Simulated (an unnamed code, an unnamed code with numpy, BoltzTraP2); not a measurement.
## NaBeBr3 (invented, started as perovskite): Seebeck coefficient, 300 K against p-type doping, fitted and tested on a withheld row

System: NaBeBr3 (invented, started as perovskite), 1 Na, 1 Be and 3 Br in the cell, space group Pm-3m. Cell as run: a = 4.955, b = 4.955, c = 4.955 Å, angles 90.0, 90.0, 90.0°, 5 atoms. From the study “NaBeBr3 (invented, started as perovskite): band edges, effective masses and transport”.

Method: DFT PBE, scalar-relativistic, plane waves, PAW (unnamed code). Settings shared by all rows: cutoff 420 eV. The valence top is 3-fold degenerate, so holes have several branches whose masses depend on direction. Spin–orbit coupling, left out here, would split a branch off, which lowers the hole density of states and the p-type Seebeck coefficient. Semilocal functionals usually give gaps that are too small, and light masses that are too light along with them. Spin–orbit coupling is left out, which can shift and split bands of the heavier elements. The structure was built on a prototype and is not known to exist; its stability against other structures was not tested.

Boltzmann transport in rigid bands with a constant relaxation time, without phonon drag. Mean of the diagonal.

Results; the value marked ? is withheld:

```tsv
p-type doping (cm⁻³)	Seebeck coefficient, 300 K (μV/K)
1.000e17	882.7
1.000e18	684.3
3.000e18	589.6
1.000e19	485.9
3.000e19	?
1.000e20	288.3
3.000e20	195.6
1.000e21	102.3
```

Q: Choose a law, fit it, and give the withheld Seebeck coefficient, 300 K (p-type doping = 3.000e19 cm⁻³).

**Law.** For a non-degenerate semiconductor the Seebeck coefficient moves by (k/e) ln 10 = 198 μV/K for each decade of carriers, a straight line in log10 n. Only rows with |S| over 200 μV/K (a picked bound, near the onset of degeneracy) and past any maximum of |S| are used. In symbols, S = c0 + c1 log10 n, with Seebeck coefficient, 300 K in μV/K.

**Fit.** Least squares on 5 rows: the means are 18.4954 for log10 n and 586.16 for the value; the sums about the means are Sxx = 5.00042 and Sxy = -990.879. So c1 = Sxy/Sxx = -198.159 and c0 = 586.16 − c1 × 18.4954 = 4251.19.

```tsv
p-type doping (cm⁻³)	log10 n	computed	fit	computed − fit
1.000e17	17	882.7	882.49	0.21
1.000e18	18	684.3	684.33	-0.03
3.000e18	18.477	589.6	589.81	-0.21
1.000e19	19	485.9	486.17	-0.27
1.000e20	20	288.3	288.01	0.29
```

The slope is -198 μV/K a decade, 100 % of the non-degenerate 198.

**Prediction.** At p-type doping = 3.000e19 cm⁻³, log10 n = 19.477, so the law predicts 391.65 μV/K. The computed value is 391.4 μV/K, 0.25 below the prediction (0.1 % of it). The row lies between fitted rows, so this is an interpolation. The miss is about equal to the rms residual of the fit, 0.22.

Measured cost of this study's runs, whether or not they are used above (unnamed code, PBE, NaBeBr3, 5 atoms, cutoff 420 eV), all on 4 threads of Arm Neoverse V2, shared host:

| run | k-mesh | dense mesh | runs | wall time |
| --- | --- | --- | --- | --- |
| SCF | 4×4×4 | – | 1 | 0.5 s |
| cell relaxation | 6×6×6 | – | 3 | 2 to 3.7 s each |
| SCF, dense-mesh levels and bands, from a saved state | 6×6×6 | 10×10×10 | 1 | 3.1 s |
| SCF and states at listed k-points, from a saved state | 6×6×6 | – | 1 | 3.9 s |

[Launcher and loader lines and one remark on files are left out of these logs.]

[Logs are printed without paths, hosts, clocks, repeated set-up lines and the standing remarks that a program may print on its own settings, such as how far it seeks lower states.]

[Hosts, paths, dates, database ids (printed as entryN), source tags and the programs' standing remarks are cut or masked in the printed files.]
